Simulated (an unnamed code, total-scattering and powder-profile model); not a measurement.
# Local structure from G(r)

The sample is crystalline LiMgIO. Simulated PDF in the usual small-box form: Gaussian pair peaks weighted by bi bj/⟨b⟩² (atomic numbers for X-rays), the baseline −4πρ₀r, resolution damping and a Fourier cut at Qmax. Settings: X-ray weights (bi = Z), Uiso I 0.0046, Mg 0.0092, O 0.0086, Li 0.0085 Å², Qmax 24 Å⁻¹, Qdamp 0.045 Å⁻¹, Qbroad 0.017 Å⁻¹, δ₂ 0 Å², r up to 20.0 Å.

| r (Å) | G (Å⁻²) |
| --- | --- |
| 1.00 | -0.68 |
| 1.20 | -0.83 |
| 1.60 | -1.12 |
| 1.80 | -1.23 |
| 2.20 | -1.43 |
| 2.40 | -0.20 |
| 2.60 | -0.54 |
| 3.00 | -0.48 |
| 3.20 | -2.00 |
| 3.40 | 2.78 |
| 3.80 | 1.84 |
| 4.00 | -1.32 |
| 4.40 | -0.91 |
| 4.60 | 2.06 |
| 4.80 | -1.05 |
| 5.20 | -3.09 |
| 5.40 | -2.82 |
| 5.60 | -0.55 |
| 6.00 | -2.39 |
| 6.20 | 1.08 |
| 6.60 | -3.39 |
| 6.80 | 5.01 |
| 7.00 | 1.31 |
| 7.40 | -3.46 |
| 7.60 | 5.23 |
| 7.80 | 6.67 |
| 8.20 | -1.86 |
| 8.40 | -0.11 |
| 8.80 | -4.49 |
| 9.00 | -0.74 |
| 9.20 | 1.99 |
| 9.60 | -1.62 |
| 9.80 | 7.51 |
| 10.00 | -0.67 |
| 10.40 | 0.28 |
| 10.60 | 0.34 |
| 11.00 | -1.70 |
| 11.20 | -1.02 |
| 11.40 | 0.23 |
| 11.80 | -1.04 |
| 12.00 | -0.91 |
| 12.20 | -0.80 |
| 12.60 | 10.87 |
| 12.80 | 1.86 |
| 13.20 | -5.08 |
| 13.40 | -4.31 |
| 13.60 | 1.05 |
| 14.00 | 8.43 |
| 14.20 | -0.48 |
| 14.40 | -3.41 |
| 14.80 | -2.19 |
| 15.00 | -3.33 |
| 15.40 | 2.70 |
| 15.60 | 5.38 |
| 15.80 | 0.13 |
| 16.20 | 0.80 |
| 16.40 | -5.61 |
| 16.60 | -3.10 |
| 17.00 | -2.47 |
| 17.20 | -0.36 |
| 17.60 | 0.18 |
| 17.80 | 2.19 |
| 18.00 | 0.41 |
| 18.40 | 1.56 |
| 18.60 | 1.86 |
| 18.80 | 2.08 |
| 19.20 | 0.86 |
| 19.40 | -4.01 |
| 19.80 | 0.69 |
| 20.00 | -2.88 |

**Question.** Assign the peaks at low r and give the coordination.

| maximum (Å) | G (Å⁻²) | heaviest pairs near it |
| --- | --- | --- |
| 2.48 | 0.1 | I–Li 2.484 Å, 4 per I on average; Mg–O 2.484 Å, 4 per Mg on average |
| 2.91 | 0.1 | I–Mg 2.919 Å, 2 per I on average |
| 3.52 | 7.1 | I–I 3.512 Å, 4 per I on average |

Weights bi bj/⟨b⟩² an atom pair: I–I 7.78, I–Mg 1.76, I–O 1.17, I–Li 0.44, Mg–Mg 0.40, Mg–O 0.27, Mg–Li 0.10, O–O 0.18, O–Li 0.07, Li–Li 0.02.

Further pairs under 3.3 Å, not among the heaviest above: O–Li 2.919 Å, 2 per O.

Below the shortest distance G follows −4πρ₀r with ρ₀ = 0.0555 Å⁻³, a slope of -0.698 Å⁻³. The cut at Qmax adds ripples of period 2π/Qmax = 0.26 Å.

The structure:

Space group P4/mmm (no. 123), a = 3.5123 Å, c = 5.8378 Å.

| site | atom | x | y | z |
| --- | --- | --- | --- | --- |
| 1b | I | 0 | 0 | 1/2 |
| 1a | Mg | 0 | 0 | 0 |
| 1c | O | 1/2 | 1/2 | 0 |
| 1d | Li | 1/2 | 1/2 | 1/2 |

The structure is made up (other elements in a known structure type) and was relaxed with DFT (PBE) in that symmetry; it need not be stable.

Cost of the run (unnamed code, cell relaxation, PBE, LiMgIO, 4 atoms, k-mesh 8×8×5, cutoff 420 eV): 8.6 s of wall time on 4 threads of Arm Neoverse V1, shared host.

[A formula made up here can match a known compound.]
